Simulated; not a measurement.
# Alpha-In2S3 ferroelectric layer monolayer in a perpendicular field

What dipole does a perpendicular field induce in the alpha-In2S3 ferroelectric layer monolayer, and does the gap follow? A positive field points along +c.

Method: plane-wave DFT, LDA, built-in PAW (set soft_1); PAW set soft_1, in the first sound run; inputs show where later runs differ.

Most raw output is cut from this account.

### Step 1. Set-up

The cell holds 5 atoms: 3 S and 2 In. Its edges and angles: a = 3.940 Å, b = 3.940 Å, c = 44.225 Å, α = 90.0°, β = 90.0°, γ = 120.0°. Vacuum lies along c.

### Step 2. Relaxation

The starting cell is a guess, so the in-plane lattice and the atoms are relaxed first, with the slab cut off from its images along the normal.

input.yaml reads:

```yaml
crystal:
  lattice:
    - [3.94, 0.0, 0.0]
    - [-1.97, 3.4121400909, 0.0]
    - [0.0, 0.0, 44.2250659216]
  atoms:
    - { symbol: S, position: [0.0, 0.0, 0.4250982923] }
    - { symbol: In, position: [0.3333333333, 0.6666666667, 0.4530998919] }
    - { symbol: S, position: [0.3333333333, 0.6666666667, 0.5089505718] }
    - { symbol: In, position: [0.6666666667, 0.3333333333, 0.5466371936] }
    - { symbol: S, position: [0.0, 0.0, 0.5749017077] }
  periodic: [true, true, false]
kpoints:
  mp_grid: { grid: [12, 12, 1] }
hamiltonian:
  xc: lda
  pseudopotentials: { kind: paw, paw: { folder: soft_1 }, xc_functional: pbe }
scf:
  occupations: { method: fermi_dirac, width: 0.05 }
  convergence: { dr2_threshold: 1.0e-09 }
relax:
  f_tol: 0.004
  max_steps: 90
  cell: {}
output:
  write_potential: true
  write_density: true
  volumetric_format: npy
```

The run is started by

```bash
$ dft run input.yaml --threads 4 --pin off --max-ram 6144MiB --backend cpu --events-out ev --progress --plain --runs-dir out
```

The job ended after 66 s (4 threads of Arm Neoverse V1, shared host; peak memory 0.83 GiB).

Relaxation path:

| step | energy less that of the first step (eV) | largest force component (eV/Å) | volume (Å³) |
| --- | --- | --- | --- |
| 1 | 0.0000 | 1.0464 | 594.55 |
| 2 | -0.2701 | 0.4271 | 579.68 |
| 3 | -0.3045 | 0.1731 | 564.36 |
| 4 | -0.3082 | 0.0331 | 560.12 |
| 5 | -0.3083 | 0.0426 | 559.72 |
| 6 | -0.3083 | 0.0118 | 559.61 |
| 7 | -0.3083 | 0.0010 | 559.71 |
| 8* | -0.3072 | 0.0009 | 559.71 |

Relaxation steps marked * repeat the geometry before them on a plane-wave basis chosen anew for their cell, so energy and pressure can jump there.

The run keeps the 6 symmetry operations that it works with, so distortions that break them were not tested.

| cell as run | before | after | change |
| --- | --- | --- | --- |
| a (Å) | 3.940 | 3.823 | -3.0 % |
| b (Å) | 3.940 | 3.823 | -3.0 % |

The atoms that moved most (Å, along periodic axes as changes of fractional coordinates times the final cell, across vacuum about the mean position):

| atom | dx | dy | dz | length |
| --- | --- | --- | --- | --- |
| S1 | 0.000 | 0.000 | 0.176 | 0.176 |
| S5 | 0.000 | 0.000 | -0.144 | 0.144 |
| In4 | 0.000 | 0.000 | -0.097 | 0.097 |
| In2 | 0.000 | 0.000 | 0.083 | 0.083 |
| S3 | 0.000 | 0.000 | -0.018 | 0.018 |

The relaxed structure:

```xyz
5
Lattice="3.8228 0.0000 0.0000 -1.9114 3.3106 0.0000 0.0000 0.0000 44.2251" Properties=species:S:1:pos:R:3
S     0.0000    0.0000   18.9757
In    0.0000    2.2071   20.1214
S     0.0000    2.2071   22.4905
In    1.9114    1.1035   24.0779
S     0.0000    0.0000   25.2814
```

The lattice constant a goes from 3.940 to 3.823 Å.

### Step 3. Single point, field 0

A sawtooth potential applies the field, turning back in the middle of the vacuum. With the dipole correction the typed value is the field outside the slab. The induced dipole is small, so the SCF threshold is tight.

The cell differs from the one that the last finished run ended in (c 44.225 → 24.306 Å).

input.yaml reads:

```yaml
crystal:
  lattice:
    - [3.8228032446, 0.0, 0.0]
    - [-1.9114016223, 3.3106447235, 0.0]
    - [0.0, 0.0, 24.3056363423]
  atoms:
    - { symbol: S, position: [0.0, 0.0, 0.3702844835] }
    - { symbol: In, position: [0.3333333333, 0.6666666667, 0.4174191606] }
    - { symbol: S, position: [0.3333333333, 0.6666666667, 0.5148935908] }
    - { symbol: In, position: [0.6666666667, 0.3333333333, 0.5802024844] }
    - { symbol: S, position: [0.0, 0.0, 0.6297155165] }
kpoints:
  mp_grid: { grid: [12, 12, 1] }
  band_path:
    path: [[0, 0, 0], [0.5, 0, 0], [0.33333333, 0.33333333, 0], [0, 0, 0]]
    npoints: 16
hamiltonian:
  xc: lda
  pseudopotentials: { kind: paw, paw: { folder: soft_1 }, xc_functional: pbe }
scf:
  occupations: { method: fermi_dirac, width: 0.02585 }
  convergence: { dr2_threshold: 1.0e-10 }
efield:
  axis: 3
  dipole_correction: true
  ramp_position: 0.97
  ramp_width: 0.06
  amplitude: 0
output:
  dos: { projected: true, e_range: [-6, 5] }
  bader: true
  write_potential: true
  write_density: true
  volumetric_format: npy
  elf: true
```

The job ended after 21 s (4 threads; peak memory 0.63 GiB; 83 s of CPU time).

Numbers from this step:

```
gap on the k-mesh                  : 1.142 eV
dipole along the normal            : -0.1064 e·Å
gap along the path                 : 1.140 eV
smallest direct gap along the path : 1.182 eV
step between the vacuum levels     : 1.521 eV
ionisation energy, upper face      : 7.166 eV
electron affinity, upper face      : 6.026 eV
ionisation energy, lower face      : 5.645 eV
gap, the smaller of path and mesh  : 1.140 eV
```

Running mean over a fixed 2.6 Å (it still follows the layers) of the planar mean; the ramp of the sawtooth is left out. Electron's electrostatic potential energy less the Fermi level against z:

z (Å), electron's electrostatic potential energy less the Fermi level (eV) and a bar from the least value:
```
      3.0       5.04 ###########################
      3.5       5.04 ###########################
      4.0       5.04 ###########################
      4.5       5.04 ###########################
      5.0       5.04 ###########################
      5.5       5.04 ##########################
      6.0       5.02 ##########################
      6.5       4.93 ##########################
      7.0       4.52 #########################
      7.5       3.04 ######################
      8.0       0.70 #################
      8.5      -2.03 ##########
      9.0      -4.62 ####
      9.5      -6.48 
     10.0      -6.25 #
     10.5      -4.54 ####
     11.0      -3.05 ########
     11.5      -2.13 ##########
     12.0      -1.42 ############
     12.5      -2.05 ##########
     13.0      -3.84 ######
     13.5      -5.10 ###
     14.0      -5.56 ##
     14.5      -5.57 ##
     15.0      -4.36 #####
     15.5      -1.93 ##########
     16.0       0.70 #################
     16.5       3.24 ######################
     17.0       5.30 ###########################
     17.5       6.28 #############################
     18.0       6.51 ##############################
     18.5       6.55 ##############################
     19.0       6.56 ##############################
     19.5       6.56 ##############################
     20.0       6.56 ##############################
     20.5       6.57 ##############################
     21.0       6.57 ##############################
```

The density of states has structure finer than the step of the table below, so its rows give means over 0.2 eV, whole bins alone (the curve runs from -6 to 2.52 eV). Peaks (eV: height): -5.92: 10.1, -4.26: 15.6, -3.63: 6.69, -2.99: 8.88, -1.23: 12.1, -0.90: 14.2, 2.16: 6.68.

Table of density of states by energy, zero at the Fermi level of the run, which the smearing sets inside the gap; means over each step:

| energy (eV) | density of states (states/eV a cell) |
| --- | --- |
| -5.8 | 2.41 |
| -5.6 | 1.16 |
| -5.4 | 0.877 |
| -5.2 | 0.706 |
| -5.0 | 0.610 |
| -4.8 | 0.741 |
| -4.6 | 1.10 |
| -4.4 | 1.65 |
| -4.2 | 7.21 |
| -4.0 | 2.83 |
| -3.8 | 3.41 |
| -3.6 | 4.02 |
| -3.4 | 3.47 |
| -3.2 | 2.46 |
| -3.0 | 4.53 |
| -2.8 | 4.07 |
| -2.6 | 4.46 |
| -2.4 | 4.18 |
| -2.2 | 2.47 |
| -2.0 | 2.54 |
| -1.8 | 2.40 |
| -1.6 | 2.60 |
| -1.4 | 2.85 |
| -1.2 | 4.84 |
| -1.0 | 4.22 |
| -0.8 | 5.35 |
| -0.6 | 1.37 |
| -0.4 | 0 |
| -0.2 | 0 |
| 0.0 | 0 |
| 0.2 | 0 |
| 0.4 | 0 |
| 0.6 | 0.0484 |
| 0.8 | 0.185 |
| 1.0 | 0.221 |
| 1.2 | 0.272 |
| 1.4 | 0.824 |
| 1.6 | 1.95 |
| 1.8 | 2.44 |
| 2.0 | 3.11 |
| 2.2 | 4.51 |
| 2.4 | 3.26 |

Projected DOS per atom over height of the atomic layer and energy from the Fermi level. Layers: S In S In S from below.

Ten even steps from '0' (0.00 states/eV) to '9' (2.64 states/eV), each cell a mean:
```
24121
24111
12000
00000
00000
00000
00000
00000
00609
00408
00304
10303
30413
60412
61111
61312
41211
42522
10000
00000
00010
00132
```
Columns: height of the atomic layer (Å) from 9 to 15.3 (not evenly spaced); rows upwards: energy from the Fermi level (eV) from -5.96 to 2.5.

The electronic bands at the labelled points (eV, zero at the Fermi level of the run, which the smearing sets inside the gap):

| point | band 19 | band 20 | band 21 | band 22 | band 23 | band 24 | band 25 | band 26 |
| --- | --- | --- | --- | --- | --- | --- | --- | --- |
| Γ | -1.09 | -1.09 | -0.64 | -0.64 | 0.54 | 2.17 | 3.46 | 4.54 |
| halfway | -2.08 | -1.90 | -1.23 | -0.64 | 1.71 | 2.51 | 3.23 | 4.66 |
| M | -2.69 | -2.48 | -1.20 | -0.77 | 1.37 | 1.84 | 2.56 | 4.55 |
| halfway | -2.88 | -2.65 | -1.64 | -0.91 | 2.03 | 2.17 | 3.31 | 4.60 |
| K | -2.98 | -2.84 | -2.11 | -0.88 | 2.14 | 2.47 | 3.83 | 4.60 |
| halfway | -2.80 | -1.62 | -1.28 | -1.02 | 2.09 | 2.73 | 3.63 | 4.20 |
| Γ | -1.09 | -1.09 | -0.64 | -0.64 | 0.54 | 2.17 | 3.46 | 4.54 |

Valence density in the ca plane at fractional y = 0.667, with atoms of In and S within 0.2 Å of it. It is the smooth field of the valence electrons, not physical close to the nuclei.

Ten steps, logarithmic in the rise over the least value, from '0' (0.00 × 1e0 e/Å³) to '9' (9.35 × 1e0 e/Å³), each cell a mean:
```
00000000000000000012232211001111122333321000
00000000000000000012332211000011123333321000
00000000000000000012232211001111222333321000
00000000000000000001223332112333222222211000
00000000000000000001124665333455421111100000
00000000000000000000137897444555431100000000
00000000000000000000147998545534531000000000
00000000000000000000136887434555431100000000
00000000000000000001124554323444321111110000
00000000000000000011223322112233222222211000
```
Columns run along c (16.0 Å, from fractional 0.06 to 0.72 of the cell), rows up along a (3.8 Å). Atoms in or near the plane, at fractional coordinates: In at (0.42, 0.33), S at (0.51, 0.33).

ELF in the ca plane at fractional y = 0.667, with atoms of In and S within 0.2 Å of it. It is the smooth field of the valence electrons, not physical close to the nuclei.

Ten even steps from '0' (0.00) to '9' (0.87), each cell a mean:
```
00000000000000012467776421001232112247876531
00000000000000013578877521000001112257887531
00000000000000002467776421112343212247776421
00000000000000000234543222236898521235553210
00000000000000000011222222258999841111111000
00000000000000000000121001268636962000000000
00000000000000000000121000268302872000000000
00000000000000000001122001268747962000000000
00000000000000000012322222258999841122221000
00000000000000001245553222235787421245554310
```
Columns run along c (16.0 Å, from fractional 0.06 to 0.72 of the cell), rows up along a (3.8 Å). Atoms in or near the plane, at fractional coordinates: In at (0.42, 0.33), S at (0.51, 0.33).

Electrostatic potential energy in the ca plane at fractional y = 0.667, with atoms of In and S within 0.2 Å of it. With pseudopotentials it is smooth inside the atoms' cores, unlike the true potential.

Ten even steps from '0' (-38 eV) to '9' (5 eV), each cell a mean:
```
99999999999999999998888888999999887788899999
99999999999999999998888899999999877778889999
99999999999999999999888888999999887788899999
99999999999999999999887667899888888889999999
99999999999999999999874113787534789999999999
99999999999999999999851000474000489999999999
99999999999999999999840000363010279999999999
99999999999999999999851000475000489999999999
99999999999999999999875224788645788999999999
99999999999999999999888778899988888888999999
```
Columns run along c (16.0 Å, from fractional 0.06 to 0.72 of the cell; values clipped at the 3rd and 97th percentile), rows up along a (3.8 Å). Atoms in or near the plane, at fractional coordinates: In at (0.42, 0.33), S at (0.51, 0.33).

The gap is 1.14 eV, with the valence edge 7.17 eV and the conduction edge 6.03 eV under the upper vacuum level.

### Step 4. Single point, field 0.1 V/Å

input.yaml: that of step 3 with these lines changed.

```diff
@@ -25,8 +25,6 @@
   dipole_correction: true
-  ramp_position: 0.97
-  ramp_width: 0.06
-  amplitude: 0
+  ramp_position: 0.9486
+  ramp_width: 0.1029
+  amplitude: 0.1
 output:
-  dos: { projected: true, e_range: [-6, 5] }
-  bader: true
   write_potential: true
@@ -34,2 +32 @@
   volumetric_format: npy
-  elf: true
```

Wall time 12 s (4 threads); peak memory 0.56 GiB.

The dipole is -0.0519 e·Å, 0.0545 e·Å from its value without field, and the gap 1.102 eV.

### Step 5. Single point, field -0.1 V/Å

input.yaml: that of step 4 with these lines changed.

```diff
@@ -27,3 +27,3 @@
   ramp_width: 0.1029
-  amplitude: 0.1
+  amplitude: -0.1
 output:
```

Elapsed: 11 s, on 4 threads; peak memory 0.56 GiB; 43 s of CPU time.

The dipole is -0.161 e·Å, -0.0544 e·Å from its value without field, and the gap 1.177 eV.

### Step 6. Single point, field 0.2 V/Å

input.yaml: that of step 5 with these lines changed.

```diff
@@ -27,3 +27,3 @@
   ramp_width: 0.1029
-  amplitude: -0.1
+  amplitude: 0.2
 output:
```

Run time: 12 s. Hardware: 4 threads; peak memory 0.56 GiB; 45 s of CPU time.

The dipole is 0.00261 e·Å, 0.109 e·Å from its value without field, and the gap 1.064 eV.

### Step 7. Atoms held, field -0.2 V/Å

input.yaml: that of step 6 with these lines changed.

```diff
@@ -27,3 +27,3 @@
   ramp_width: 0.1029
-  amplitude: 0.2
+  amplitude: -0.2
 output:
```

Elapsed: 11 s, on 4 threads; peak memory 0.56 GiB.

The dipole is -0.215 e·Å, -0.109 e·Å from its value without field, and the gap 1.213 eV.

### Step 8. Single point, field 0.35 V/Å

input.yaml: that of step 7 with these lines changed.

```diff
@@ -25,6 +25,8 @@
   dipole_correction: true
-  ramp_position: 0.9486
-  ramp_width: 0.1029
-  amplitude: -0.2
+  ramp_position: 0.9245
+  ramp_width: 0.1511
+  amplitude: 0.35
 output:
+  dos: { projected: true, e_range: [-6, 5] }
+  bader: true
   write_potential: true
@@ -32 +34,2 @@
   volumetric_format: npy
+  elf: true
```

It took 22 s on 4 threads; peak memory 0.61 GiB; 85 s of CPU time.

The dipole is 0.0845 e·Å, 0.191 e·Å from its value without field, and the gap 1.006 eV.

### Step 9. Response, atoms held

This step: plane-wave DFT, LDA, built-in PAW (set soft_1); response to a field along the normal, atoms held; PAW set soft_1.

The dipoles give the slope, and the difference of two potentials shows where the field is screened.

Numbers from this step:

```
equivalent conductor thickness p/(ε₀AE) : 7.785 Å
distance between the outer atoms        : 6.306 Å
```

The dipole of the cell by applied field:

| applied field (V/Å) | dipole of the cell (e·Å) |
| --- | --- |
| -0.200 | -0.215 |
| -0.100 | -0.161 |
| 0.000 | -0.106 |
| 0.100 | -0.0519 |
| 0.200 | 0.00261 |
| 0.350 | 0.0845 |

Local field over the applied field, running mean. From the potentials at -0.1 and 0.1 V/Å; running mean over 2.5 Å. The local field over applied field by z:

z (Å), local field over applied field and a bar:
```
        5      0.997 ##############################
        6      0.974 #############################
        7      0.833 #########################
        8      0.510 ##############
        9      0.197 ####
       10      0.115 #
       11      0.116 #
       12      0.078 
       13      0.072 
       14      0.078 
       15      0.142 ##
       16      0.405 ###########
       17      0.749 ######################
       18      0.953 ############################
       19      0.995 ##############################
       20      1.000 ##############################
```

Electrons, planar mean, per unit field. Table of induced electron density by z:

| z (Å) | induced electron density (e/Å³ per V/Å) |
| --- | --- |
| 4.5 | 2.8e-6 |
| 5.0 | 9.8e-6 |
| 5.5 | 3.4e-5 |
| 6.0 | 1.1e-4 |
| 6.5 | 3.4e-4 |
| 7.0 | 9.5e-4 |
| 7.5 | 0.00219 |
| 8.0 | 0.00345 |
| 8.5 | 0.00235 |
| 9.0 | 8.6e-4 |
| 9.5 | 3.8e-4 |
| 10.0 | -1.0e-3 |
| 10.5 | -0.00101 |
| 11.0 | 8.1e-4 |
| 11.5 | 8.3e-4 |
| 12.0 | 5.4e-5 |
| 12.5 | 8.4e-4 |
| 13.0 | -0.00125 |
| 13.5 | -6.7e-4 |
| 14.0 | 9.3e-4 |
| 14.5 | 4.5e-4 |
| 15.0 | -7.3e-4 |
| 15.5 | -0.00116 |
| 16.0 | -0.00318 |
| 16.5 | -0.00309 |
| 17.0 | -0.00161 |
| 17.5 | -6.4e-4 |
| 18.0 | -2.2e-4 |
| 18.5 | -6.6e-5 |
| 19.0 | -1.9e-5 |
| 19.5 | -5.4e-6 |
| 20.0 | -1.5e-6 |

The smaller of the gaps on the path and on the k-mesh, counted as 0 under 0.03 eV. Table of gap by applied field:

| applied field (V/Å) | gap (eV) |
| --- | --- |
| -0.200 | 1.21 |
| -0.100 | 1.18 |
| 0.000 | 1.14 |
| 0.100 | 1.10 |
| 0.200 | 1.06 |
| 0.350 | 1.01 |

By hand: between -0.1 and 0.1 V/Å the dipole changes by 0.1089 e·Å, a slope of 0.5445 e·Å²/V. A perfect conductor of thickness t has p = ε₀AEt, so t = 180.95 × 0.5445 / 12.656 = 7.79 Å (e/ε₀ = 180.95 V·Å, A in Å²).

The induced dipole is that of a conductor 7.79 Å thick.

### Step 10. Field on, atoms free, field 0.1 V/Å

This step: plane-wave DFT, LDA, built-in PAW (set soft_1); PAW set soft_1.

Now the atoms may follow the field. A weak field makes forces of meV/Å to tens of meV/Å, so the force tolerance is set well below the usual one.

input.yaml, the sections that differ from step 8:

```yaml
kpoints:
  mp_grid: { grid: [12, 12, 1] }
efield:
  axis: 3
  dipole_correction: true
  ramp_position: 0.9486
  ramp_width: 0.1029
  amplitude: 0.1
relax:
  f_tol: 0.001
  max_steps: 60
output:
  write_potential: true
  write_density: true
  volumetric_format: npy
# crystal, hamiltonian, scf: as in step 8
```

Wall time 17 s (4 threads); peak memory 0.53 GiB; 67 s of CPU time.

No atom moved by 0.005 Å in the relaxation.

This step gave:

```
gap on the k-mesh       : 1.121 eV
dipole along the normal : -0.05021 e·Å
```

The relaxation took 5 steps and lowered the energy by 8.5e-5 eV; the largest force on the free atoms ends at 1.4e-4 eV/Å.

The dipole is -0.0502 e·Å, 0.0562 e·Å from its value without field, and the gap on the mesh 1.121 eV.

### Step 11. Field on, atoms free, field -0.1 V/Å

The opposite sign, again from the field-free geometry; the difference of the two cancels what relaxes without a field.

input.yaml: that of step 10 with these lines changed.

```diff
@@ -24,3 +24,3 @@
   ramp_width: 0.1029
-  amplitude: 0.1
+  amplitude: -0.1
 relax:
```

It took 16 s on 4 threads; peak memory 0.53 GiB; 64 s of CPU time.

Hardly anything moved in the relaxation; the energy changed by under 0.2 meV an atom.

This step gave:

```
gap on the k-mesh       : 1.163 eV
dipole along the normal : -0.1625 e·Å
```

The relaxation took 5 steps and lowered the energy by 8.4e-5 eV; the largest force on the free atoms ends at 1.5e-4 eV/Å.

The dipole is -0.163 e·Å, -0.0561 e·Å from its value without field, and the gap on the mesh 1.163 eV.

[end of part 1 of 2]

[Logs are printed without paths, hosts, clocks, repeated set-up lines and the standing remarks that a program may print on its own settings, such as how far it seeks lower states.]

[Hosts, paths, dates, database ids (printed as entryN), source tags and the programs' standing remarks are cut or masked in the printed files.]

[Maps of the electrostatic potential energy from the program leave out the sawtooth potential of an applied field or a dipole correction, so their vacuum need not be flat; planar profiles and work functions include it.]

[The density of states shown here was stored with 400 of the rows of the run's finer table, so its peaks can read low, often by over a quarter, or be missed, and its means over a window can be off by a tenth or more.]
